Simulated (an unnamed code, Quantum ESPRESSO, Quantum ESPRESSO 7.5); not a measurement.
## STM maps of Mo(110), 3 layers, 2×2 cell, N on a longbridge site

Wanted: constant-height and constant-current maps of Mo(110), 3 layers, 2×2 cell, N on a longbridge site.

Program: Quantum ESPRESSO 7.5. Level of theory: plane-wave DFT, LDA, GBRV ultrasoft pseudopotentials (geometry and cross-check by the unnamed code with PAW datasets; geometry under PBE). Results are calculated unless marked as measured.

## (1) Set-up

The cell holds 13 atoms: 12 Mo and 1 N. Its edges and angles: a = 5.456 Å, b = 5.456 Å, c = 21.455 Å, α = 90.0°, β = 90.0°, γ = 70.5°. It derives from Mo. Vacuum lies along c.

Structure file:

```cif
data_structure
_symmetry_space_group_name_H-M 'P 1'
_symmetry_Int_Tables_number 1
_cell_length_a 5.4560
_cell_length_b 5.4560
_cell_length_c 21.4548
_cell_angle_alpha 90.000
_cell_angle_beta 90.000
_cell_angle_gamma 70.529
_cell_volume 602.13
loop_
_atom_site_label
_atom_site_type_symbol
_atom_site_fract_x
_atom_site_fract_y
_atom_site_fract_z
_atom_site_occupancy
Mo1 Mo 0.00000 0.00000 0.34957 1
Mo2 Mo 0.00000 0.50000 0.34957 1
Mo3 Mo 0.50000 0.00000 0.34957 1
Mo4 Mo 0.50000 0.50000 0.34957 1
Mo5 Mo 0.25000 0.25000 0.45339 1
Mo6 Mo 0.25000 0.75000 0.45339 1
Mo7 Mo 0.75000 0.25000 0.45339 1
Mo8 Mo 0.75000 0.75000 0.45339 1
Mo9 Mo 0.00000 0.00000 0.55721 1
Mo10 Mo 0.00000 0.50000 0.55721 1
Mo11 Mo 0.50000 0.00000 0.55721 1
Mo12 Mo 0.50000 0.50000 0.55721 1
N13 N 0.25000 0.25000 0.63210 1
```

This run has no spin polarisation although its electron count is odd. A spin-polarised state was not tried and may lie lower.

## (2) Geometry from the unnamed code

A relaxation in the unnamed code fixes the structure of this slab for the runs on it.

Contents of input.yaml:

```yaml
crystal:
  lattice:
    - [4.4547727215, -3.15, 0.0]
    - [4.4547727215, 3.15, 0.0]
    - [0.0, 0.0, 21.4547727215]
  atoms:
    - { symbol: Mo, position: [0.0, 0.0, 0.3495725682] }
    - { symbol: Mo, position: [0.0, 0.5, 0.3495725682] }
    - { symbol: Mo, position: [0.5, 0.0, 0.3495725682] }
    - { symbol: Mo, position: [0.5, 0.5, 0.3495725682] }
    - { symbol: Mo, position: [0.25, 0.25, 0.4533903242] }
    - { symbol: Mo, position: [0.25, 0.75, 0.4533903242] }
    - { symbol: Mo, position: [0.75, 0.25, 0.4533903242] }
    - { symbol: Mo, position: [0.75, 0.75, 0.4533903242] }
    - { symbol: Mo, position: [0.0, 0.0, 0.5572080803] }
    - { symbol: Mo, position: [0.0, 0.5, 0.5572080803] }
    - { symbol: Mo, position: [0.5, 0.0, 0.5572080803] }
    - { symbol: Mo, position: [0.5, 0.5, 0.5572080803] }
    - { symbol: "N", position: [0.25, 0.25, 0.6321015046] }
kpoints:
  mp_grid: { grid: [4, 4, 1] }
hamiltonian:
  xc: pbe
scf:
  occupations: { method: fermi_dirac, width: 0.05 }
  convergence: { dr2_threshold: 1.0e-08 }
relax:
  f_tol: 0.02
  constraints: [{ sites: [0, 1, 2, 3] }]
output:
  write_potential: true
  write_density: true
  volumetric_format: npy
```

The run is started by

```
$ dft run input.yaml --threads 4 --pin off --max-ram 8192MiB --backend cpu --events-out ev --progress --plain --runs-dir out
```

Numbers of over 12 decimals in the logs are rounded to 6 here.

The log of the run:

```text
Engine: dft, aarch64-unknown-linux-gnu
Pseudopotentials: kind: paw
Pseudopotential: Mo, paw, valence charge 14, recommended cutoff 420 eV (normal), Mo.paw
Pseudopotential: N, paw, valence charge 5, recommended cutoff 420 eV (normal), N.paw
Functional definition: PBE
  parameter kappa = 0.804
  parameter beta = 0.066725
  exchange = pbe_x(kappa = kappa, mu = beta*pi^2/3)
  correlation = pbe_c(beta = beta)
Crystal: 13 atoms, lattice volume = 602.130 Å³
Basis set: ecut = 420 eV, 11747 PW (Γ), exchange–correlation on 80×80×288 points (8 copies of the dense FFT grid, shifted against one another)
Bands: 104, of which v1, the nominal top of the filled ones, is band 87 counted from 1 (86 counted from 0)
Symmetry: 4 space group operations
Space group: Cmm2 (ITA 35), of the structure as read, at distance tolerance 8.4e-5 Å
k-points: 7 of 16
Non-local potential: Mo, projectors of the file, l = 0: 3, l = 1: 2, l = 2: 2, l = 3: 1
Non-local potential: N, projectors of the file, l = 0: 2, l = 1: 2, l = 2: 1
PAW form: soft (Blöchl's): semilocal exchange-correlation on the pseudo side does not see the compensation charge
PAW one-centre angular grid: Mo, 590 points (default); XC on 64 Gauss nodes
PAW one-centre angular grid: N, 110 points (default); XC on 64 Gauss nodes
Initial density: superposition of atomic densities (neutral atoms: chi_scale 0, normalization atom), corrected by the library's trained network
Initial wavefunctions: pseudopotential atomic-orbital guess
Functional: x = pbe(κ = 0.804, μ = 0.219515), c = pbe(β = 0.066725)
SCF iter   1: F=—  HF=-59846.364719 eV  |F-HF|=—  |Δ(HF+E_count)|=         —  Δρ=7.43e-3  dr2=4.58e0  ethr=1.77e-3  ⟨swp⟩=9.6  Hψ=3668  notcnv=0  defer=1
preconditioner: auto → LDOS  [metal: Δε(μ)=0.013 eV  Ē_g=3.967 eV  σ=0.050 eV  W_gap=0.07  n_scr=102 (ndim 8)  ℏωp=13.3 eV  f_vac=0.589  D(μ)=10.74/eV (n_scr^D=62)  β→1.0]
SCF iter   2: F=—  HF=-59846.284153 eV  |F-HF|=—  |Δ(HF+E_count)|=   8.06e-2  Δρ=4.30e-3  dr2=4.44e-1  ethr=1.77e-3  ⟨swp⟩=1.9  Hψ=859  notcnv=0  defer=5
SCF iter   3: F=—  HF=-59846.263463 eV  |F-HF|=—  |Δ(HF+E_count)|=   2.07e-2  Δρ=1.32e-3  dr2=2.91e-2  ethr=2.57e-4  ⟨swp⟩=2.6  Hψ=1087  notcnv=0  defer=10
SCF iter   4: F=—  HF=-59846.261867 eV  |F-HF|=—  |Δ(HF+E_count)|=   1.60e-3  Δρ=3.36e-4  dr2=2.22e-3  ethr=1.68e-5  ⟨swp⟩=2.0  Hψ=986  notcnv=0  defer=10
SCF iter   5: F=—  HF=-59846.261804 eV  |F-HF|=—  |Δ(HF+E_count)|=   6.27e-5  Δρ=1.08e-4  dr2=1.32e-4  ethr=1.28e-6  ⟨swp⟩=2.7  Hψ=996  notcnv=0  defer=10
SCF iter   6: F=—  HF=-59846.261835 eV  |F-HF|=—  |Δ(HF+E_count)|=   3.04e-5  Δρ=4.56e-5  dr2=2.55e-5  ethr=7.65e-8  ⟨swp⟩=2.9  Hψ=1051  notcnv=0  defer=10
SCF iter   7: F=—  HF=-59846.261779 eV  |F-HF|=—  |Δ(HF+E_count)|=   5.59e-5  Δρ=1.65e-5  dr2=3.83e-6  ethr=1.47e-8  ⟨swp⟩=2.4  Hψ=999  notcnv=0  defer=10
SCF iter   8: F=—  HF=-59846.262323 eV  |F-HF|=—  |Δ(HF+E_count)|=   5.44e-4  Δρ=7.13e-6  dr2=7.39e-7  ethr=2.21e-9  ⟨swp⟩=2.6  Hψ=1012  notcnv=0  defer=10
SCF iter   9: F=—  HF=-59846.262324 eV  |F-HF|=—  |Δ(HF+E_count)|=   3.38e-7  Δρ=2.27e-6  dr2=8.18e-8  ethr=4.27e-10  ⟨swp⟩=2.1  Hψ=990  notcnv=0  defer=10
SCF iter  10: F=-59846.262324 eV  HF=-59846.262324 eV  |F-HF|=2.55e-8  |Δ(HF+E_count)|=   6.75e-8  Δρ=8.66e-7  dr2=9.11e-9  ethr=5.78e-12  ⟨swp⟩=11.3  Hψ=5293  notcnv=0
SCF 1 converged in 10 iterations: F = -59846.262324 eV  dr2 = 9.11e-9
  greatest PAW one-centre occupation: 0.998 electrons in one spin orbital (limit 2), on the Mo atom at site 2 (counted from 0), in its partial waves of l = 0
relax step   1: F+E_penalty+E_count = -59846.26232367 eV  Δ(F+E_penalty+E_count) = +0.000e0 eV  max|allowed force component| = 5.088e0 eV/Å  Δτ_max = 0.0000 Å  (10 SCF iters, accepted)
Initial density: handed on by an earlier stage of this run
Initial wavefunctions: those handed on with the density
iter 1 solved again at ethr=1.72e-4 eV; its pass at ethr=3.10e-3 eV (dr2=2.98e-1 eV) is discarded
SCF iter   1: F=—  HF=-59847.305563 eV  |F-HF|=—  |Δ(HF+E_count)|=         —  Δρ=7.25e-3  dr2=2.96e-1  ethr=1.72e-4  ⟨swp⟩=2.6  Hψ=2631  notcnv=0  defer=10
preconditioner: auto → LDOS  [metal: Δε(μ)=0.081 eV  Ē_g=4.027 eV  σ=0.050 eV  W_gap=0.37  n_scr=102 (ndim 8)  ℏωp=13.3 eV  f_vac=0.591  D(μ)=11.07/eV (n_scr^D=62)  β→1.0]
SCF iter   2: F=—  HF=-59847.296703 eV  |F-HF|=—  |Δ(HF+E_count)|=   8.86e-3  Δρ=6.13e-3  dr2=3.22e-1  ethr=1.71e-4  ⟨swp⟩=3.3  Hψ=1457  notcnv=0  defer=10
SCF iter   3: F=—  HF=-59847.250023 eV  |F-HF|=—  |Δ(HF+E_count)|=   4.67e-2  Δρ=8.05e-4  dr2=6.43e-3  ethr=1.71e-4  ⟨swp⟩=2.1  Hψ=1192  notcnv=0  defer=10
SCF iter   4: F=—  HF=-59847.249073 eV  |F-HF|=—  |Δ(HF+E_count)|=   9.50e-4  Δρ=2.23e-4  dr2=6.14e-4  ethr=3.72e-6  ⟨swp⟩=3.0  Hψ=1264  notcnv=0  defer=10
SCF iter   5: F=—  HF=-59847.249018 eV  |F-HF|=—  |Δ(HF+E_count)|=   5.47e-5  Δρ=6.21e-5  dr2=2.59e-5  ethr=3.55e-7  ⟨swp⟩=2.6  Hψ=1152  notcnv=0  defer=10
SCF iter   6: F=—  HF=-59847.248995 eV  |F-HF|=—  |Δ(HF+E_count)|=   2.34e-5  Δρ=2.09e-5  dr2=4.18e-6  ethr=1.50e-8  ⟨swp⟩=2.9  Hψ=1261  notcnv=0  defer=10
SCF iter   7: F=—  HF=-59847.249530 eV  |F-HF|=—  |Δ(HF+E_count)|=   5.35e-4  Δρ=7.31e-6  dr2=5.70e-7  ethr=2.41e-9  ⟨swp⟩=2.0  Hψ=1002  notcnv=0  defer=10
SCF iter   8: F=—  HF=-59847.249531 eV  |F-HF|=—  |Δ(HF+E_count)|=   3.95e-7  Δρ=2.78e-6  dr2=7.12e-8  ethr=3.29e-10  ⟨swp⟩=2.4  Hψ=1044  notcnv=0  defer=10
SCF iter   9: F=-59847.249531 eV  HF=-59847.249531 eV  |F-HF|=1.15e-8  |Δ(HF+E_count)|=   6.36e-8  Δρ=8.32e-7  dr2=6.36e-9  ethr=5.78e-12  ⟨swp⟩=11.0  Hψ=5318  notcnv=0
SCF 2 converged in 9 iterations: F = -59847.249531 eV  dr2 = 6.36e-9
  greatest PAW one-centre occupation: 0.998 electrons in one spin orbital (limit 2), on the Mo atom at site 1 (counted from 0), in its partial waves of l = 0
relax step   2: F+E_penalty+E_count = -59847.24953061 eV  Δ(F+E_penalty+E_count) = -9.872e-1 eV  max|allowed force component| = 3.453e0 eV/Å  Δτ_max = 0.1947 Å  (9 SCF iters, accepted)
SCF iter   1: F=—  HF=-59847.773406 eV  |F-HF|=—  |Δ(HF+E_count)|=         —  Δρ=6.36e-3  dr2=2.23e-1  ethr=1.74e-3  ⟨swp⟩=4.9  Hψ=1602  notcnv=0  defer=10
preconditioner: auto → LDOS  [metal: Δε(μ)=0.077 eV  Ē_g=4.114 eV  σ=0.050 eV  W_gap=0.36  n_scr=102 (ndim 8)  ℏωp=13.3 eV  f_vac=0.595  D(μ)=11.90/eV (n_scr^D=66)  β→1.0]
SCF iter   2: F=—  HF=-59847.746966 eV  |F-HF|=—  |Δ(HF+E_count)|=   2.64e-2  Δρ=4.71e-3  dr2=1.70e-1  ethr=1.29e-4  ⟨swp⟩=3.3  Hψ=1595  notcnv=0  defer=11
SCF iter   3: F=—  HF=-59847.714242 eV  |F-HF|=—  |Δ(HF+E_count)|=   3.27e-2  Δρ=8.76e-4  dr2=8.27e-3  ethr=9.80e-5  ⟨swp⟩=2.4  Hψ=1100  notcnv=0  defer=11
SCF iter   4: F=—  HF=-59847.712905 eV  |F-HF|=—  |Δ(HF+E_count)|=   1.34e-3  Δρ=1.79e-4  dr2=5.10e-4  ethr=4.78e-6  ⟨swp⟩=3.0  Hψ=1408  notcnv=0  defer=11
SCF iter   5: F=—  HF=-59847.712887 eV  |F-HF|=—  |Δ(HF+E_count)|=   1.73e-5  Δρ=5.07e-5  dr2=2.26e-5  ethr=2.95e-7  ⟨swp⟩=2.1  Hψ=1076  notcnv=0  defer=11
SCF iter   6: F=—  HF=-59847.712913 eV  |F-HF|=—  |Δ(HF+E_count)|=   2.59e-5  Δρ=1.74e-5  dr2=3.91e-6  ethr=1.31e-8  ⟨swp⟩=3.0  Hψ=1301  notcnv=0  defer=11
SCF iter   7: F=—  HF=-59847.713445 eV  |F-HF|=—  |Δ(HF+E_count)|=   5.32e-4  Δρ=6.17e-6  dr2=3.44e-7  ethr=2.26e-9  ⟨swp⟩=2.0  Hψ=1029  notcnv=0  defer=11
SCF iter   8: F=—  HF=-59847.713445 eV  |F-HF|=—  |Δ(HF+E_count)|=   1.85e-7  Δρ=2.24e-6  dr2=6.25e-8  ethr=1.99e-10  ⟨swp⟩=2.7  Hψ=1051  notcnv=0  defer=11
SCF iter   9: F=-59847.713445 eV  HF=-59847.713445 eV  |F-HF|=1.55e-8  |Δ(HF+E_count)|=   4.96e-8  Δρ=8.54e-7  dr2=6.84e-9  ethr=5.78e-12  ⟨swp⟩=9.0  Hψ=5471  notcnv=0
SCF 3 converged in 9 iterations: F = -59847.713445 eV  dr2 = 6.84e-9
relax step   3: F+E_penalty+E_count = -59847.71344535 eV  Δ(F+E_penalty+E_count) = -4.639e-1 eV  max|allowed force component| = 6.583e-1 eV/Å  Δτ_max = 0.1946 Å  (9 SCF iters, accepted)
[...]
relax step   4: F+E_penalty+E_count = -59847.83828584 eV  Δ(F+E_penalty+E_count) = -1.248e-1 eV  max|allowed force component| = 3.338e-1 eV/Å  Δτ_max = 0.2000 Å  (10 SCF iters, accepted)
[...]
relax step   5: F+E_penalty+E_count = -59847.86805374 eV  Δ(F+E_penalty+E_count) = -2.977e-2 eV  max|allowed force component| = 1.671e-1 eV/Å  Δτ_max = 0.0602 Å  (9 SCF iters, accepted)
[...]
relax step   6: F+E_penalty+E_count = -59847.87141816 eV  Δ(F+E_penalty+E_count) = -3.364e-3 eV  max|allowed force component| = 1.337e-1 eV/Å  Δτ_max = 0.0208 Å  (8 SCF iters, accepted)
[...]
relax step   7: F+E_penalty+E_count = -59847.87320368 eV  Δ(F+E_penalty+E_count) = -1.786e-3 eV  max|allowed force component| = 5.492e-2 eV/Å  Δτ_max = 0.0143 Å  (8 SCF iters, accepted)
SCF iter   1: F=—  HF=-59847.873108 eV  |F-HF|=—  |Δ(HF+E_count)|=         —  Δρ=2.53e-4  dr2=1.20e-3  ethr=2.57e-6  ⟨swp⟩=2.0  Hψ=1179  notcnv=0  defer=12
preconditioner: auto → LDOS  [metal: Δε(μ)=0.041 eV  Ē_g=4.172 eV  σ=0.050 eV  W_gap=0.20  n_scr=102 (ndim 8)  ℏωp=13.3 eV  f_vac=0.600  D(μ)=10.28/eV (n_scr^D=62)  β→1.0]
SCF iter   2: F=—  HF=-59847.873066 eV  |F-HF|=—  |Δ(HF+E_count)|=   4.28e-5  Δρ=1.14e-4  dr2=2.04e-4  ethr=6.95e-7  ⟨swp⟩=2.0  Hψ=1058  notcnv=0  defer=12
SCF iter   3: F=—  HF=-59847.873048 eV  |F-HF|=—  |Δ(HF+E_count)|=   1.75e-5  Δρ=5.30e-5  dr2=4.98e-5  ethr=1.18e-7  ⟨swp⟩=3.3  Hψ=1375  notcnv=0  defer=12
SCF iter   4: F=—  HF=-59847.872983 eV  |F-HF|=—  |Δ(HF+E_count)|=   6.51e-5  Δρ=1.12e-5  dr2=1.49e-6  ethr=2.88e-8  ⟨swp⟩=2.6  Hψ=1116  notcnv=0  defer=12
SCF iter   5: F=—  HF=-59847.873520 eV  |F-HF|=—  |Δ(HF+E_count)|=   5.36e-4  Δρ=2.95e-6  dr2=1.02e-7  ethr=8.63e-10  ⟨swp⟩=2.1  Hψ=1222  notcnv=0  defer=12
SCF iter   6: F=—  HF=-59847.873520 eV  |F-HF|=—  |Δ(HF+E_count)|=   1.10e-7  Δρ=1.21e-6  dr2=1.99e-8  ethr=5.78e-12  ⟨swp⟩=11.3  Hψ=5534  notcnv=0
SCF iter   7: F=-59847.873520 eV  HF=-59847.873520 eV  |F-HF|=1.23e-9  |Δ(HF+E_count)|=   1.59e-8  Δρ=4.45e-7  dr2=1.60e-9  ethr=5.78e-12  ⟨swp⟩=9.9  Hψ=4862  notcnv=0
SCF 8 converged in 7 iterations: F = -59847.873520 eV  dr2 = 1.60e-9
relax step   8: F+E_penalty+E_count = -59847.87351967 eV  Δ(F+E_penalty+E_count) = -3.160e-4 eV  max|allowed force component| = 3.912e-3 eV/Å  Δτ_max = 0.0036 Å  (7 SCF iters, accepted)
NSCF: frozen V_eff on 7 k-points
the band table was solved once a step of the walk had ended and its energy, with any forces and stress, was formed, with the checks that follow a solve (3555 applications of the Hamiltonian). They found nothing against the state; the energy, forces and stress were not computed again (output.eigenvalues in the input reference)
SCF converged after 7 iterations
Free energy (F): -59847.873520 eV
Harris-Foulkes:  -59847.873520 eV  (|F-HF|=1.23e-9)
Internal energy: -59847.788348 eV  (E = F + TS)
E sigma→0 (E₀):  -59847.830934 eV
Entropy (-TS):   -0.085171 eV (-6.552 meV/atom)
Fermi energy:    3.508878 eV
--- Per-component energies (eV) ---
  E_band       = -3618.390791
  E_kinetic    = 5406.001400
  E_local      = -176745.813849  (includes V_loc(G=0)·N_el)
  E_nonlocal   = 1766.025226
  E_hartree    = 85256.012287
  E_xc         = -2250.626497
  E_vxc        = -2808.921799  (∫ρ·V_xc dr)
  E_paw        = -38543.153846  (= ΣΔE_a)
  E_vpaw       = -1747.710687  (= ΣTr[D̂ρ^β])
  E_aug_tail   = 0.000567  (compensation charges beyond the density's cutoff)
  E_ewald      = 65263.766365
  E_smearing   = -0.085171  (= −TS)
  E_closure    = -0.000000  (closes the sum)
  Σ components = -59847.873520   (vs F -59847.873520, Δ=0.00e0)
--- Forces (eV/Å), atoms counted from 1 ---
  atom   1  Mo     0.25575214    -0.00000000    -0.13247486
  atom   2  Mo     0.00000000     0.23506248     0.13164520
  atom   3  Mo     0.00000000    -0.23506248     0.13164520
  atom   4  Mo    -0.25575214    -0.00000000    -0.13247486
  atom   5  Mo     0.00000000    -0.00000000    -0.00113581
  atom   6  Mo     0.00000000     0.00000000     0.00391236
  atom   7  Mo     0.00000000    -0.00000000     0.00391236
  atom   8  Mo     0.00000000    -0.00000000    -0.00119015
  atom   9  Mo     0.00090180     0.00000000    -0.00309262
  atom  10  Mo     0.00000000    -0.00066052     0.00182126
  atom  11  Mo     0.00000000     0.00066052     0.00182126
  atom  12  Mo    -0.00090180    -0.00000000    -0.00309262
  atom  13  N      0.00000000    -0.00000000    -0.00128249
  max |Σ_I F_I| component: 1.42e-5 eV/Å
--- Band table (eV; the first three rows and the last of 7) ---
  k-point 0: bands = [... 83 lower, 3.7452, 4.1109, 4.2278, 4.2581, 4.6805, 4.7555, 4.8487, 4.9204, ... 13 higher]
  k-point 1: bands = [... 83 lower, 3.2585, 3.4030, 3.7888, 3.8323, 3.9438, 4.2630, 4.4286, 4.5228, ... 13 higher]
  k-point 2: bands = [... 83 lower, 2.6582, 2.8057, 2.8090, 3.5341, 3.6330, 3.8324, 3.8412, 4.0235, ... 13 higher]
  k-point 6: bands = [... 83 lower, 2.7284, 2.7499, 2.7532, 2.7665, 2.9386, 3.0604, 3.3890, 3.6391, ... 13 higher]
--- Relaxed structure (8 steps of the walk, 8 accepted, 0 SCFs on fresh bases) ---
  F+E_penalty+E_count = -59847.87351967 eV   max|allowed force component| = 3.912e-3 eV/Å
  atoms:
    - { symbol: Mo, position: [0.0, 0.0, 0.3495725682] }
    - { symbol: Mo, position: [2.7755575615628914e-17, 0.5, 0.3495725682] }
    - { symbol: Mo, position: [0.5, 2.7755575615628914e-17, 0.3495725682] }
    - { symbol: Mo, position: [0.5, 0.5, 0.3495725682] }
    - { symbol: Mo, position: [0.25, 0.25, 0.449017] }
    - { symbol: Mo, position: [0.250000, 0.75, 0.452445] }
    - { symbol: Mo, position: [0.75, 0.250000, 0.452445] }
    - { symbol: Mo, position: [0.750000, 0.750000, 0.447916] }
    - { symbol: Mo, position: [-0.00191627, -0.00191627, 0.552385] }
    - { symbol: Mo, position: [-0.00381148, 0.503811, 0.553285] }
    - { symbol: Mo, position: [0.503811, -0.00381148, 0.553285] }
    - { symbol: Mo, position: [0.501916, 0.501916, 0.552385] }
    - { symbol: N, position: [0.25, 0.25, 0.604321] }
```

The job ended after 70 s (4 threads of Arm Neoverse V2, shared host; peak memory 1.6 GiB).

Relaxation path:

```tsv
step	energy less that of the first step (eV)	largest force component (eV/Å)
1	0.0000	5.0885
2	-0.9872	3.4531
3	-1.4511	0.6583
4	-1.5760	0.3338
5	-1.6057	0.1671
6	-1.6091	0.1337
7	-1.6109	0.0549
8	-1.6112	0.0039
```

Forces are held to the 4 operations that the run works with; a distortion that breaks them can't arise in this run.

The atoms that moved most (Å):

```tsv
atom	dx	dy	dz	length
N13	0.000	0.000	-0.596	0.596
Mo8	0.000	0.000	-0.117	0.117
Mo9	-0.017	0.000	-0.103	0.105
Mo12	0.017	0.000	-0.103	0.105
Mo5	0.000	0.000	-0.094	0.094
Mo10	0.000	0.024	-0.084	0.088
Mo11	0.000	-0.024	-0.084	0.088
Mo7	0.000	0.000	-0.020	0.020
```

The relaxation lowers the energy by 124 meV an atom. Held were the atoms numbered 1, 2, 3 and 4; the forces quoted are those on the free ones.

This step gave:

```
free energy             : -59847.8735 eV
energy at zero smearing : -59847.8309 eV
smearing term TS        : 0.08517 eV
Fermi energy            : 3.509 eV
symmetry operations     : 4
```

(Continued in part 2 of 4.)

[Logs are printed without paths, hosts, clocks, repeated set-up lines and the standing remarks that a program may print on its own settings, such as how far it seeks lower states.]

[Hosts, paths, dates, database ids (printed as entryN), source tags and the programs' standing remarks are cut or masked in the printed files.]

[Maps of the electrostatic potential energy from the unnamed code leave out the sawtooth potential of an applied field or a dipole correction, so their vacuum need not be flat; planar profiles and work functions include it.]
